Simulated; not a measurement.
# Si on Nb(110): change of the work function, part 2 of 4

Wanted: Δφ(θ) for Si/Nb(110), starting from the hollow site.

Plane-wave DFT, PBE, built-in PAW.

So far, work function, upper face (eV): step 2 (the clean slab) 4.49.

### Step 3. The covered slab, k-mesh 4×4×1, coverage 0.111 ML

System of this step: Si/Nb(110). The cell holds 37 atoms: 36 Nb and 1 Si. Cell: a = 8.574 Å, b = 8.574 Å, c = 27.293 Å, α = 90.0°, β = 90.0°, γ = 70.5°. Vacuum lies along c.

The clean slab as it ended is repeated in the plane and the adsorbate is set on one face; the cell's size fixes the coverage, and the k-mesh shrinks with it to keep the sampling density about even. Adsorbate and upper layers relax, since the dipole depends on the height.

File input.yaml:

```yaml
crystal:
  lattice:
    - [7.0003571337, -4.95, 0.0]
    - [7.0003571337, 4.95, 0.0]
    - [0.0, 0.0, 27.29296134]
  atoms:
    - { symbol: Nb, position: [0.0, 0.0, 0.3297553493] }
    - { symbol: Nb, position: [0.1666666667, 0.1666666667, 0.4152518387] }
    - { symbol: Nb, position: [0.0, 0.0, 0.5018172715] }
    - { symbol: Nb, position: [0.1666666667, 0.1666666667, 0.5842761463] }
    - { symbol: Nb, position: [0.0, 0.3333333333, 0.3297553493] }
    - { symbol: Nb, position: [0.1666666667, 0.5, 0.4152518387] }
    - { symbol: Nb, position: [0.0, 0.3333333333, 0.5018172715] }
    - { symbol: Nb, position: [0.1666666667, 0.5, 0.5842761463] }
    - { symbol: Nb, position: [0.0, 0.6666666667, 0.3297553493] }
    - { symbol: Nb, position: [0.1666666667, 0.8333333333, 0.4152518387] }
    - { symbol: Nb, position: [0.0, 0.6666666667, 0.5018172715] }
    - { symbol: Nb, position: [0.1666666667, 0.8333333333, 0.5842761463] }
    - { symbol: Nb, position: [0.3333333333, 0.0, 0.3297553493] }
    - { symbol: Nb, position: [0.5, 0.1666666667, 0.4152518387] }
    - { symbol: Nb, position: [0.3333333333, 0.0, 0.5018172715] }
    - { symbol: Nb, position: [0.5, 0.1666666667, 0.5842761463] }
    - { symbol: Nb, position: [0.3333333333, 0.3333333333, 0.3297553493] }
    - { symbol: Nb, position: [0.5, 0.5, 0.4152518387] }
    - { symbol: Nb, position: [0.3333333333, 0.3333333333, 0.5018172715] }
    - { symbol: Nb, position: [0.5, 0.5, 0.5842761463] }
    - { symbol: Nb, position: [0.3333333333, 0.6666666667, 0.3297553493] }
    - { symbol: Nb, position: [0.5, 0.8333333333, 0.4152518387] }
    - { symbol: Nb, position: [0.3333333333, 0.6666666667, 0.5018172715] }
    - { symbol: Nb, position: [0.5, 0.8333333333, 0.5842761463] }
    - { symbol: Nb, position: [0.6666666667, 0.0, 0.3297553493] }
    - { symbol: Nb, position: [0.8333333333, 0.1666666667, 0.4152518387] }
    - { symbol: Nb, position: [0.6666666667, 0.0, 0.5018172715] }
    - { symbol: Nb, position: [0.8333333333, 0.1666666667, 0.5842761463] }
    - { symbol: Nb, position: [0.6666666667, 0.3333333333, 0.3297553493] }
    - { symbol: Nb, position: [0.8333333333, 0.5, 0.4152518387] }
    - { symbol: Nb, position: [0.6666666667, 0.3333333333, 0.5018172715] }
    - { symbol: Nb, position: [0.8333333333, 0.5, 0.5842761463] }
    - { symbol: Nb, position: [0.6666666667, 0.6666666667, 0.3297553493] }
    - { symbol: Nb, position: [0.8333333333, 0.8333333333, 0.4152518387] }
    - { symbol: Nb, position: [0.6666666667, 0.6666666667, 0.5018172715] }
    - { symbol: Nb, position: [0.8333333333, 0.8333333333, 0.5842761463] }
    - { symbol: Si, position: [0.28, 0.28, 0.6702446507] }
kpoints:
  mp_grid: { grid: [4, 4, 1] }
hamiltonian:
  xc: pbe
scf:
  occupations: { method: fermi_dirac, width: 0.1 }
  convergence: { dr2_threshold: 1.0e-08 }
efield:
  axis: 3
  dipole_correction: true
  ramp_position: 0.97
  ramp_width: 0.06
relax:
  f_tol: 0.02
  max_steps: 60
  constraints:
    - { sites: [0, 1, 4, 5, 8, 9, 12, 13, 16, 17, 20, 21, 24, 25, 28, 29, 32, 33] }
output:
  write_potential: true
  write_density: true
  volumetric_format: npy
```

The run is started by

```console
$ dft run input.yaml --threads 4 --pin off --max-ram 16384MiB --backend cpu --events-out ev --progress --plain --runs-dir out
```

Numbers of over 12 decimals in the logs are rounded to 6 here.

Output:

```text
[...]
Crystal: 37 atoms, lattice volume = 1891.499 Å³
Basis set: ecut = 420 eV, 37029 PW (Γ), exchange–correlation on 120×120×384 points (8 copies of the dense FFT grid, shifted against one another)
Bands: 284, of which v1, the nominal top of the filled ones, is band 236 counted from 1 (235 counted from 0)
Symmetry: 2 space group operations
[...]
k-points: 7 of 16 (time reversal used)
[...]
SCF iter   1: F=—  HF=-164501.196870 eV  |F-HF|=—  |Δ(HF+E_count)|=         —  Δρ=8.95e-3  dr2=2.83e1  ethr=1.77e-3  p=-0.037 e·Å  D=-3.55e-3 V/Å  ΔV_dip=0.10 eV  dr2_dipole=4.04e-1  V_vac-E_F(+/−)=4.99/4.90 eV  ⟨swp⟩=11.3  Hψ=9553  notcnv=0
[...]
SCF iter  10: F=-164500.324963 eV  HF=-164500.324963 eV  |F-HF|=5.24e-9  |Δ(HF+E_count)|=   3.07e-8  Δρ=1.82e-7  dr2=1.27e-9  ethr=2.12e-12  p=-0.088 e·Å  D=-8.44e-3 V/Å  ΔV_dip=0.23 eV  dr2_dipole=1.08e-10  V_vac-E_F(+/−)=4.75/4.52 eV  ⟨swp⟩=10.1  Hψ=12540  notcnv=0
SCF 1 converged in 10 iterations: F = -164500.324963 eV  dr2 = 1.27e-9
[...]
relax step   1: F+E_penalty+E_count = -164500.32496261 eV  Δ(F+E_penalty+E_count) = +0.000e0 eV  max|allowed force component| = 2.030e0 eV/Å  Δτ_max = 0.0000 Å  (10 SCF iters, accepted)
[...]
SCF iter  10: F=-164500.773634 eV  HF=-164500.773634 eV  |F-HF|=3.78e-9  |Δ(HF+E_count)|=   1.27e-8  Δρ=1.52e-7  dr2=1.04e-9  ethr=2.12e-12  p=-0.087 e·Å  D=-8.28e-3 V/Å  ΔV_dip=0.23 eV  dr2_dipole=4.37e-11  V_vac-E_F(+/−)=4.75/4.52 eV  ⟨swp⟩=9.7  Hψ=12699  notcnv=0
SCF 2 converged in 10 iterations: F = -164500.773634 eV  dr2 = 1.04e-9
[...]
relax step   2: F+E_penalty+E_count = -164500.77363384 eV  Δ(F+E_penalty+E_count) = -4.487e-1 eV  max|allowed force component| = 1.328e0 eV/Å  Δτ_max = 0.1935 Å  (10 SCF iters, accepted)
SCF iter   1: F=—  HF=-164501.028995 eV  |F-HF|=—  |Δ(HF+E_count)|=         —  Δρ=2.24e-3  dr2=7.07e-1  ethr=1.83e-3  p=-0.087 e·Å  D=-8.28e-3 V/Å  ΔV_dip=0.23 eV  dr2_dipole=1.17e-1  V_vac-E_F(+/−)=4.76/4.53 eV  ⟨swp⟩=4.1  Hψ=3627  notcnv=0
[...]
SCF iter   9: F=-164500.975799 eV  HF=-164500.975799 eV  |F-HF|=1.44e-8  |Δ(HF+E_count)|=   9.12e-8  Δρ=3.59e-7  dr2=4.82e-9  ethr=2.12e-12  p=-0.065 e·Å  D=-6.19e-3 V/Å  ΔV_dip=0.17 eV  dr2_dipole=1.09e-11  V_vac-E_F(+/−)=4.69/4.52 eV  ⟨swp⟩=10.9  Hψ=14075  notcnv=0
SCF 3 converged in 9 iterations: F = -164500.975799 eV  dr2 = 4.82e-9
relax step   3: F+E_penalty+E_count = -164500.97579911 eV  Δ(F+E_penalty+E_count) = -2.022e-1 eV  max|allowed force component| = 4.361e-1 eV/Å  Δτ_max = 0.1949 Å  (9 SCF iters, accepted)
[...]
relax step   4: F+E_penalty+E_count = -164501.10917156 eV  Δ(F+E_penalty+E_count) = -1.334e-1 eV  max|allowed force component| = 3.825e-1 eV/Å  Δτ_max = 0.1950 Å  (9 SCF iters, accepted)
[...]
relax step   5: F+E_penalty+E_count = -164501.19829115 eV  Δ(F+E_penalty+E_count) = -8.912e-2 eV  max|allowed force component| = 2.098e-1 eV/Å  Δτ_max = 0.1939 Å  (9 SCF iters, accepted)
[...]
relax step   6: F+E_penalty+E_count = -164501.24729265 eV  Δ(F+E_penalty+E_count) = -4.900e-2 eV  max|allowed force component| = 1.127e-1 eV/Å  Δτ_max = 0.2000 Å  (9 SCF iters, accepted)
[...]
relax step   7: F+E_penalty+E_count = -164501.25854170 eV  Δ(F+E_penalty+E_count) = -1.125e-2 eV  max|allowed force component| = 5.963e-2 eV/Å  Δτ_max = 0.0983 Å  (8 SCF iters, accepted)
[...]
relax step   8: F+E_penalty+E_count = -164501.25829455 eV  Δ(F+E_penalty+E_count) = +2.471e-4 eV  max|allowed force component| = 7.762e-2 eV/Å  Δτ_max = 0.0233 Å  (8 SCF iters, rejected (line search))
SCF iter   1: F=—  HF=-164501.260045 eV  |F-HF|=—  |Δ(HF+E_count)|=         —  Δρ=4.22e-4  dr2=5.77e-3  ethr=1.28e-5  p=-0.038 e·Å  D=-3.65e-3 V/Å  ΔV_dip=0.10 eV  dr2_dipole=8.92e-5  V_vac-E_F(+/−)=4.63/4.53 eV  ⟨swp⟩=2.0  Hψ=3193  notcnv=0
[...]
SCF iter   7: F=-164501.259636 eV  HF=-164501.259636 eV  |F-HF|=1.66e-8  |Δ(HF+E_count)|=   7.12e-8  Δρ=4.20e-7  dr2=6.81e-9  ethr=2.12e-12  p=-0.039 e·Å  D=-3.72e-3 V/Å  ΔV_dip=0.10 eV  dr2_dipole=7.47e-11  V_vac-E_F(+/−)=4.63/4.53 eV  ⟨swp⟩=10.6  Hψ=14239  notcnv=0
SCF 9 converged in 7 iterations: F = -164501.259636 eV  dr2 = 6.81e-9
relax step   9: F+E_penalty+E_count = -164501.25963555 eV  Δ(F+E_penalty+E_count) = -1.094e-3 eV  max|allowed force component| = 1.331e-2 eV/Å  Δτ_max = 0.0116 Å  (7 SCF iters, accepted)
NSCF: frozen V_eff on 7 k-points
the band table was solved once a step of the walk had ended and its energy, with any forces and stress, was formed, with the checks that follow a solve (7423 applications of the Hamiltonian). They found nothing against the state; the energy, forces and stress were not computed again (output.eigenvalues in the input reference)
SCF converged after 7 iterations
Free energy (F): -164501.259636 eV
[...]
Internal energy: -164499.689982 eV  (E = F + TS)
E sigma→0 (E₀):  -164500.474809 eV
Entropy (-TS):   -1.569653 eV (-42.423 meV/atom)
Fermi energy:    3.345524 eV
Dipole field:    D = -0.003721 V/Å  (p = -0.038893 e·Å, saw-weighted, corrected)
Work function:   Φ+ = 4.6290 eV   Φ− = 4.5275 eV
[...]
--- Forces (eV/Å), atoms counted from 1 ---
  atom   1  Nb     0.00087180    -0.00000000     0.30045593
  atom   2  Nb     0.03631343    -0.00000000    -0.39036092
  atom   3  Nb    -0.00180383    -0.00000000    -0.01097432
  atom   4  Nb    -0.00243182    -0.00000000    -0.00250691
  atom   5  Nb    -0.01456088    -0.02343065     0.31354792
  atom   6  Nb    -0.00213811    -0.07057151    -0.27987184
  atom   7  Nb     0.00305001    -0.00004210    -0.00161151
  atom   8  Nb    -0.00492648     0.00346592    -0.01331082
  atom   9  Nb     0.00002787     0.01987803     0.32771058
  atom  10  Nb     0.03616011    -0.00821250    -0.24639642
  atom  11  Nb    -0.00133677     0.00568603    -0.00470738
  atom  12  Nb     0.00899209     0.00362172     0.00750163
  atom  13  Nb    -0.01456088     0.02343065     0.31354792
  atom  14  Nb    -0.00213811     0.07057151    -0.27987184
  atom  15  Nb     0.00305001     0.00004210    -0.00161151
  atom  16  Nb    -0.00492648    -0.00346592    -0.01331082
  atom  17  Nb    -0.00003998    -0.00000000     0.33868568
  atom  18  Nb    -0.04133917     0.00000000    -0.39575987
  atom  19  Nb     0.00313803    -0.00000000     0.00349305
  atom  20  Nb     0.00911204     0.00000000     0.00346849
  atom  21  Nb     0.01457565    -0.02396163     0.31332332
  atom  22  Nb    -0.04012534     0.00925030    -0.24676776
  atom  23  Nb     0.00325759     0.00116119     0.00059875
  atom  24  Nb    -0.00570744    -0.00365775     0.00708496
  atom  25  Nb     0.00002787    -0.01987803     0.32771058
  atom  26  Nb     0.03616011     0.00821250    -0.24639642
  atom  27  Nb    -0.00133677    -0.00568603    -0.00470738
  atom  28  Nb     0.00899209    -0.00362172     0.00750163
  atom  29  Nb     0.01457565     0.02396163     0.31332332
  atom  30  Nb    -0.04012534    -0.00925030    -0.24676776
  atom  31  Nb     0.00325759    -0.00116119     0.00059875
  atom  32  Nb    -0.00570744     0.00365775     0.00708496
  atom  33  Nb    -0.00046920     0.00000000     0.29999247
  atom  34  Nb    -0.00099961     0.00000000    -0.51257228
  atom  35  Nb     0.00339328     0.00000000    -0.00150836
  atom  36  Nb    -0.00205845     0.00000000     0.00214645
  atom  37  Si     0.00176415    -0.00000000     0.01123200
  max |Σ_I F_I| component: 1.27e-5 eV/Å
--- Band table (eV; the first three rows and the last of 7) ---
  k-point 0: bands = [... 232 lower, 3.3731, 3.4640, 3.5135, 3.5264, 3.5893, 3.5955, 3.6520, 3.6690, ... 44 higher]
  k-point 1: bands = [... 232 lower, 3.2774, 3.3056, 3.3535, 3.3930, 3.4059, 3.4761, 3.4998, 3.5712, ... 44 higher]
  k-point 2: bands = [... 232 lower, 3.1604, 3.2088, 3.2645, 3.2657, 3.3328, 3.3817, 3.4300, 3.5067, ... 44 higher]
  k-point 6: bands = [... 232 lower, 3.1280, 3.1563, 3.1804, 3.1914, 3.2798, 3.2884, 3.3204, 3.3500, ... 44 higher]
--- Relaxed structure (9 steps of the walk, 8 accepted, 0 SCFs on fresh bases) ---
  F+E_penalty+E_count = -164501.25963555 eV   max|allowed force component| = 1.331e-2 eV/Å
  atoms:
    - { symbol: Nb, position: [0.0, 0.0, 0.3297553493] }
    - { symbol: Nb, position: [0.166667, 0.166667, 0.4152518387] }
    - { symbol: Nb, position: [0.000972863, 0.000972863, 0.501747] }
    - { symbol: Nb, position: [0.163822, 0.163822, 0.588116] }
    - { symbol: Nb, position: [0.0, 0.333333, 0.3297553493] }
    - { symbol: Nb, position: [0.1666666667, 0.500000, 0.4152518387] }
    - { symbol: Nb, position: [0.000139073, 0.331098, 0.501913] }
    - { symbol: Nb, position: [0.150980, 0.515609, 0.582551] }
    - { symbol: Nb, position: [0.0, 0.666667, 0.3297553493] }
    - { symbol: Nb, position: [0.166667, 0.833333, 0.4152518387] }
    - { symbol: Nb, position: [-0.00284977, 0.669417, 0.500250] }
    - { symbol: Nb, position: [0.165982, 0.834680, 0.584725] }
    - { symbol: Nb, position: [0.333333, 0.0, 0.3297553493] }
    - { symbol: Nb, position: [0.500000, 0.1666666667, 0.4152518387] }
    - { symbol: Nb, position: [0.331098, 0.000139073, 0.501913] }
    - { symbol: Nb, position: [0.515609, 0.150980, 0.582551] }
    - { symbol: Nb, position: [0.333333, 0.333333, 0.3297553493] }
    - { symbol: Nb, position: [0.5, 0.5, 0.4152518387] }
    - { symbol: Nb, position: [0.333220, 0.333220, 0.502232] }
    - { symbol: Nb, position: [0.502463, 0.502463, 0.588057] }
    - { symbol: Nb, position: [0.3333333333, 0.666667, 0.3297553493] }
    - { symbol: Nb, position: [0.5, 0.833333, 0.4152518387] }
    - { symbol: Nb, position: [0.335390, 0.666314, 0.501875] }
    - { symbol: Nb, position: [0.500478, 0.831692, 0.584698] }
    - { symbol: Nb, position: [0.666667, 0.0, 0.3297553493] }
    - { symbol: Nb, position: [0.833333, 0.166667, 0.4152518387] }
    - { symbol: Nb, position: [0.669417, -0.00284977, 0.500250] }
    - { symbol: Nb, position: [0.834680, 0.165982, 0.584725] }
    - { symbol: Nb, position: [0.666667, 0.3333333333, 0.3297553493] }
    - { symbol: Nb, position: [0.833333, 0.5, 0.4152518387] }
    - { symbol: Nb, position: [0.666314, 0.335390, 0.501875] }
    - { symbol: Nb, position: [0.831692, 0.500478, 0.584698] }
    - { symbol: Nb, position: [0.666667, 0.666667, 0.3297553493] }
    - { symbol: Nb, position: [0.8333333333, 0.8333333333, 0.4152518387] }
    - { symbol: Nb, position: [0.665545, 0.665545, 0.501703] }
    - { symbol: Nb, position: [0.833252, 0.833252, 0.585621] }
    - { symbol: Si, position: [0.333010, 0.333010, 0.645093] }
```

Elapsed: 24 min, on 4 threads of Arm Neoverse V1, shared host; peak memory 9.6 GiB.

Step by step:

```tsv
step	energy less that of the first step (eV)	largest force component (eV/Å)
1	0.0000	2.0295
2	-0.4487	1.3277
3	-0.6508	0.4361
4	-0.7842	0.3825
5	-0.8733	0.2098
6	-0.9223	0.1127
7	-0.9336	0.0596
8	-0.9333	0.0776
9	-0.9347	0.0133
```

Relaxation step 8 was tried and not accepted.

Forces are held to the 2 operations that the run works with; a distortion that breaks them can't arise in this run.

The atoms that moved most (Å):

```tsv
atom	dx	dy	dz	length
Si37	0.742	0.000	-0.686	1.011
Nb8	-0.001	0.155	-0.047	0.162
Nb16	-0.001	-0.155	-0.047	0.162
Nb4	-0.040	0.000	0.105	0.112
Nb20	0.034	0.000	0.103	0.109
Nb27	-0.001	-0.028	-0.043	0.051
Nb11	-0.001	0.028	-0.043	0.051
Nb36	-0.001	0.000	0.037	0.037
```

Final coordinates:

```
Nb Si
1.0
     7.00036   -4.95000    0.00000
     7.00036    4.95000    0.00000
     0.00000    0.00000   27.29296
Nb Si
36 1
Direct
  0.00000 0.00000 0.32976
  0.16667 0.16667 0.41525
  0.00097 0.00097 0.50175
  0.16382 0.16382 0.58812
  0.00000 0.33333 0.32976
  0.16667 0.50000 0.41525
  0.00014 0.33110 0.50191
  0.15098 0.51561 0.58255
  0.00000 0.66667 0.32976
  0.16667 0.83333 0.41525
  0.99715 0.66942 0.50025
  0.16598 0.83468 0.58473
  0.33333 0.00000 0.32976
  0.50000 0.16667 0.41525
  0.33110 0.00014 0.50191
  0.51561 0.15098 0.58255
  0.33333 0.33333 0.32976
  0.50000 0.50000 0.41525
  0.33322 0.33322 0.50223
  0.50246 0.50246 0.58806
  0.33333 0.66667 0.32976
  0.50000 0.83333 0.41525
  0.33539 0.66631 0.50188
  0.50048 0.83169 0.58470
  0.66667 0.00000 0.32976
  0.83333 0.16667 0.41525
  0.66942 0.99715 0.50025
  0.83468 0.16598 0.58473
  0.66667 0.33333 0.32976
  0.83333 0.50000 0.41525
  0.66631 0.33539 0.50188
  0.83169 0.50048 0.58470
  0.66667 0.66667 0.32976
  0.83333 0.83333 0.41525
  0.66554 0.66554 0.50170
  0.83325 0.83325 0.58562
  0.33301 0.33301 0.64509
```

Numbers from this step:

* energy at zero smearing: -164500.4748 eV
* work function, upper face: 4.629 eV
* work function, lower face: 4.527 eV
* dipole along the normal: -0.03889 e·Å
* step between the vacuum levels: 0.1015 eV

Running mean over 2.333 Å of the planar mean; the ramp of the sawtooth is left out. Electron's electrostatic potential energy less the Fermi level against z:

z (Å), electron's electrostatic potential energy less the Fermi level (eV) and a bar from the least value:
```
        4        4.5 ##############################
        5        4.5 ##############################
        6        4.3 #############################
        7        2.8 ###########################
        8       -5.9 ##########
        9      -11.0 #
       10      -11.0 #
       11      -10.9 #
       12      -10.8 #
       13      -10.8 #
       14      -11.1 #
       15      -11.5 
       16      -11.2 #
       17       -6.3 ##########
       18        2.0 #########################
       19        4.0 #############################
       20        4.6 ##############################
       21        4.6 ##############################
       22        4.6 ##############################
       23        4.6 ##############################
       24        4.6 ##############################
```

The relaxation took 9 steps and lowered the energy by 0.93 eV; the largest force on the free atoms ends at 0.013 eV/Å.

The covered face has 4.63 eV, +0.14 eV against the clean one; the bare back face has moved by -0.00 eV, a measure of how thin the slab is.

(Continued in part 3 of 4.)

[Logs are printed without paths, hosts, clocks, repeated set-up lines and the standing remarks that a program may print on its own settings, such as how far it seeks lower states.]

[Hosts, paths, dates, database ids (printed as entryN), source tags and the programs' standing remarks are cut or masked in the printed files.]

[Maps of the electrostatic potential energy from the program leave out the sawtooth potential of an applied field or a dipole correction, so their vacuum need not be flat; planar profiles and work functions include it.]
